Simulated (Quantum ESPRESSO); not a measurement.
# 2H-WTe2, 1 layer, rectangular cell, stepped through strain along the second axis, part 3 of 7

Aim: how the results for 2H-WTe2, 1 layer, rectangular cell change with strain along the second axis.

Quantum ESPRESSO 7.5; plane-wave DFT, PBE, GBRV ultrasoft pseudopotentials.

So far. Step 2 (Variable-cell relaxation of the reference):  The last row is no step: it is a fresh SCF in the final cell with a new plane-wave basis, -1 meV from the row before. Step 3 (Relaxing the ions, -4 %): The relaxation lowers the energy by 6 meV an atom.

## 4. Ground state, -4 %

The self-consistent run of this member.

m0.scf.in

```
&control
  prefix = 'm0.scf'
  outdir = './out'
  pseudo_dir = './pseudo'
  calculation = 'scf'
  tprnfor = .true.
/
&system
  ibrav = 0
  nat = 6
  ntyp = 2
  ecutwfc = 40
  ecutrho = 200
  occupations = 'smearing'
  smearing = 'fd'
  degauss = 0.002
  nbnd = 30
/
&electrons
  conv_thr = 1e-09
  mixing_beta = 0.4
  electron_maxstep = 120
  mixing_mode = 'plain'
/
ATOMIC_SPECIES
  Te  127.6000  te_pbe_v1.uspp.F.UPF
  W   183.8400  w_pbe_v1.2.uspp.F.UPF
CELL_PARAMETERS angstrom
  3.56721192500000 0.00000000000000 0.00000000000000
  0.00000000000000 5.93182316448000 0.00000000000000
  0.00000000000000 0.00000000000000 18.98363184400000
ATOMIC_POSITIONS crystal
  Te  0.999999999900 0.334565142200 0.402637063000
  Te  0.500000000000 0.834565087700 0.402637046200
  W   0.000000000000 -0.002463594700 0.500000000000
  W   0.500000000000 0.497536468200 0.500000000000
  Te  0.999999999900 0.334565142200 0.597362937000
  Te  0.500000000000 0.834565087700 0.597362953800
K_POINTS automatic
  8 6 1 0 0 0
```

Launch:

```bash
> OMP_NUM_THREADS=1 mpirun -n 4 pw.x -nk 2 -in m0.scf.in > m0.scf.out
```

What it wrote:

```text
[banner, memory and clock lines left out]
Program PWSCF v.7.5 starts
[citation notice left out]

[...]
Message from routine setup:
[...]
bravais-lattice index     =            0
     lattice parameter (alat)  =       6.7411  a.u.
     unit-cell volume          =    2710.7721 (a.u.)^3
     number of atoms/cell      =            6
     number of atomic types    =            2
     number of electrons       =        52.00
     number of Kohn-Sham states=           30
     kinetic-energy cutoff     =      40.0000  Ry
     charge density cutoff     =     200.0000  Ry
     scf convergence threshold =      1.0E-09
     mixing beta               =       0.4000
     number of iterations used =            8  plain     mixing
     Exchange-correlation= SLA  PW   PBE  PBE
                           (   1   4   3   4   0   0   0)

[...]
PseudoPot. # 1 for Te read from file:
     ./pseudo/te_pbe_v1.uspp.F.UPF
     Pseudo is Ultrasoft + core correction, Zval =  6.0
     Generated by new atomic code, or converted to UPF format
     Using radial grid of  891 points,  5 beta functions with:
                l(1) =   0
                l(2) =   0
                l(3) =   1
                l(4) =   1
                l(5) =   2
     Q(r) pseudized with  6 coefficients,  rinner =    1.800   1.800   1.800
                                                       1.800   1.800

     PseudoPot. # 2 for W  read from file:
     ./pseudo/w_pbe_v1.2.uspp.F.UPF
     Pseudo is Ultrasoft + core correction, Zval = 14.0
     Generated by new atomic code, or converted to UPF format
     Using radial grid of  923 points,  8 beta functions with:
                l(1) =   0
                l(2) =   0
                l(3) =   0
                l(4) =   1
                l(5) =   1
                l(6) =   2
                l(7) =   2
                l(8) =   3
     Q(r) pseudized with  6 coefficients,  rinner =    1.350   1.350   1.350
                                                       1.350   1.350   1.350
                                                       1.350

     atomic species   valence    mass     pseudopotential
     Te                6.00   127.60000     Te( 1.00)
     W                14.00   183.84000     W ( 1.00)

      4 Sym. Ops. (no inversion) found

[...]
number of k points=    20  Fermi-Dirac smearing, width (Ry)=  0.0020
[...]
Dense  grid:   129441 G-vectors     FFT dimensions: (  32,  54, 162)

     Smooth grid:    92755 G-vectors     FFT dimensions: (  27,  45, 150)

     Initial potential from superposition of free atoms

     starting charge      51.7985, renormalised to      52.0000

     negative rho (up, down):  1.335E-01 0.000E+00
     Starting wfcs are   42 randomized atomic wfcs

     per-process dynamical memory:    84.5 Mb

     Self-consistent Calculation

     iteration #  1     ecut=    40.00 Ry     beta= 0.40
     Davidson diagonalization with overlap
     ethr =  1.00E-02,  avg # of iterations =  2.0

     Threshold (ethr) on eigenvalues was too large:
     Diagonalizing with lowered threshold

     Davidson diagonalization with overlap
     ethr =  6.38E-04,  avg # of iterations =  1.4

     negative rho (up, down):  1.362E-01 0.000E+00

     total energy              =    -424.15259325 Ry
     estimated scf accuracy    <       0.35963085 Ry

     iteration #  2     ecut=    40.00 Ry     beta= 0.40
[...]
negative rho (up, down):  1.361E-01 0.000E+00

[...]
total energy              =    -424.18572539 Ry
     estimated scf accuracy    <       0.79816727 Ry

     iteration #  3     ecut=    40.00 Ry     beta= 0.40
[...]
negative rho (up, down):  1.389E-01 0.000E+00

[...]
total energy              =    -424.26146335 Ry
     estimated scf accuracy    <       0.02287045 Ry

     iteration #  4     ecut=    40.00 Ry     beta= 0.40
[...]
negative rho (up, down):  1.389E-01 0.000E+00

[...]
total energy              =    -424.27889438 Ry
     estimated scf accuracy    <       0.11536682 Ry

     iteration #  5     ecut=    40.00 Ry     beta= 0.40
[...]
negative rho (up, down):  1.392E-01 0.000E+00

[...]
total energy              =    -424.26827277 Ry
     estimated scf accuracy    <       0.04927931 Ry

     iteration #  6     ecut=    40.00 Ry     beta= 0.40
[...]
negative rho (up, down):  1.393E-01 0.000E+00

[...]
total energy              =    -424.27542479 Ry
     estimated scf accuracy    <       0.00108568 Ry

[...]
iteration # 13     ecut=    40.00 Ry     beta= 0.40
[...]
negative rho (up, down):  1.395E-01 0.000E+00

[...]
total energy              =    -424.27562448 Ry
     estimated scf accuracy    <       0.00000014 Ry

     iteration # 14     ecut=    40.00 Ry     beta= 0.40
[...]
negative rho (up, down):  1.395E-01 0.000E+00

[...]
total energy              =    -424.27562446 Ry
     estimated scf accuracy    <       0.00000007 Ry

     iteration # 15     ecut=    40.00 Ry     beta= 0.40
[...]
negative rho (up, down):  1.395E-01 0.000E+00

[...]
total energy              =    -424.27562447 Ry
     estimated scf accuracy    <       0.00000003 Ry

     iteration # 16     ecut=    40.00 Ry     beta= 0.40
[...]
negative rho (up, down):  1.395E-01 0.000E+00

[...]
End of self-consistent calculation

          k = 0.0000 0.0000 0.0000 ( 11591 PWs)   bands (ev):

   -72.9576 -72.9529 -37.1921 -37.1905 -37.1678 -37.1576 -37.1242 -37.0665
   -12.1576 -11.0685  -9.7545  -9.4584  -4.9952  -4.7487  -3.9793  -2.6010
    -1.6447  -1.2368  -0.8495  -0.8307  -0.4401   0.1017   0.1263   0.3047
     0.3238   0.4115   2.9982   3.0739   4.1063   4.1336

          k = 0.0000 0.1002 0.0000 ( 11559 PWs)   bands (ev):

   -72.9573 -72.9532 -37.1905 -37.1819 -37.1694 -37.1553 -37.1265 -37.0746
   -12.0467 -10.9910 -10.0170  -9.6189  -4.6258  -4.6203  -3.6802  -2.6822
    -1.5578  -1.3222  -0.8339  -0.7499  -0.7420  -0.0481  -0.0476   0.2668
     0.3427   0.3557   2.8353   2.9382   3.9082   4.0056

[...]
the Fermi energy is     1.6763 ev

!    total energy              =    -424.27562448 Ry
     estimated scf accuracy    <          4.4E-10 Ry
     smearing contrib. (-TS)   =      -0.00000000 Ry
     internal energy E=F+TS    =    -424.27562448 Ry

     The total energy is F=E-TS. E is the sum of the following terms:
     one-electron contribution =   -1590.03944158 Ry
     hartree contribution      =     796.93376469 Ry
     xc contribution           =    -140.38408073 Ry
     ewald contribution        =     509.21413315 Ry

     convergence has been achieved in  16 iterations

     negative rho (up, down):  1.395E-01 0.000E+00

     Forces acting on atoms (cartesian axes, Ry/au):

     atom    1 type  1   force =     0.00000000   -0.00007443   -0.00006483
     atom    2 type  1   force =     0.00000000   -0.00007385   -0.00006485
     atom    3 type  2   force =     0.00000000    0.00014844    0.00000000
     atom    4 type  2   force =     0.00000000    0.00014813    0.00000000
     atom    5 type  1   force =     0.00000000   -0.00007443    0.00006483
     atom    6 type  1   force =     0.00000000   -0.00007385    0.00006485

     Total force =     0.000288     Total SCF correction =     0.000050
     SCF correction compared to forces is large: reduce conv_thr to get better values

[...]
```

Wall time 72 s (4 MPI ranks of Arm Neoverse V1, shared host); peak memory 1.2 GiB.

Numbers from this step:

- free energy: -5772.5639 eV
- Fermi energy: 1.676 eV
- valence top, on the run's zero: 1.038 eV
- conduction bottom, on the run's zero: 2.271 eV
- gap by band count: 1.233 eV

## 5. Potential by pp.x, -4 %

plot_num = 11 writes the bare and Hartree potential, from which vacuum levels or, in a crystal, the mean potential are read.

m0.pot.in

```
&inputpp
  prefix = 'm0.scf'
  outdir = './out'
  filplot = 'm0.pot.dat'
  plot_num = 11
/
```

Launch:

```bash
> OMP_NUM_THREADS=1 mpirun -n 4 pp.x -in m0.pot.in > m0.pot.out
```

What it wrote:

```text
[banner, memory and clock lines left out]
Program POST-PROC v.7.5 starts

          URL

     ./out/m0.scf.save/

     IMPORTANT: XC functional enforced from input :
     Exchange-correlation= PBE
                           (   1   4   3   4   0   0   0)
     Any further DFT definition will be discarded
     Please, verify this is what you really want

     negative rho (up, down):  1.395E-01 0.000E+00

     Calling punch_plot, plot_num =  11
     Writing data to file  m0.pot.dat
     Message from routine chdens:
     namelist plot not found or invalid, exiting
```

Run time: 1.3 s. Hardware: 4 MPI ranks; peak memory 0.23 GiB.

Read from the output:

| Item | Value |
| --- | --- |
| slope of the potential above | 1.86e-4 eV/Å |
| upper vacuum line continued to the top atoms, over the valence top | 4.573 eV |
| slope of the potential below | -1.57e-4 eV/Å |
| lower vacuum line continued to the bottom atoms, over the valence top | 4.573 eV |
| vacuum level at the upper face over the valence top of the mesh | 4.574 eV |
| vacuum level at the lower face over the valence top of the mesh | 4.574 eV |

Electrostatic potential energy of an electron; zero at the highest filled level of the SCF mesh. The potential energy, planar mean by z:

| z (Å) | potential energy, planar mean (eV) |
| --- | --- |
| 0.0 | 4.57 |
| 0.5 | 4.57 |
| 1.0 | 4.57 |
| 1.5 | 4.57 |
| 2.0 | 4.57 |
| 2.5 | 4.57 |
| 3.0 | 4.57 |
| 3.5 | 4.57 |
| 4.0 | 4.57 |
| 4.5 | 4.56 |
| 5.0 | 4.53 |
| 5.5 | 4.40 |
| 6.0 | 3.88 |
| 6.5 | 1.80 |
| 7.0 | 5.39 |
| 7.5 | 20.9 |
| 8.0 | 15.0 |
| 8.5 | -2.26 |
| 9.0 | -7.01 |
| 9.5 | -9.50 |
| 10.0 | -6.87 |
| 10.5 | -1.94 |
| 11.0 | 15.7 |
| 11.5 | 20.6 |
| 12.0 | 4.91 |
| 12.5 | 1.92 |
| 13.0 | 3.92 |
| 13.5 | 4.41 |
| 14.0 | 4.53 |
| 14.5 | 4.56 |
| 15.0 | 4.57 |
| 15.5 | 4.57 |
| 16.0 | 4.57 |
| 16.5 | 4.57 |
| 17.0 | 4.57 |
| 17.5 | 4.57 |
| 18.0 | 4.57 |
| 18.5 | 4.57 |

[end of part 3 of 7]

[Logs are printed without paths, hosts, clocks, repeated set-up lines and the standing remarks that a program may print on its own settings, such as how far it seeks lower states.]

[Hosts, paths, dates, database ids (printed as entryN), source tags and the programs' standing remarks are cut or masked in the printed files.]

[Maps of the electrostatic potential energy from the unnamed code leave out the sawtooth potential of an applied field or a dipole correction, so their vacuum need not be flat; planar profiles and work functions include it.]
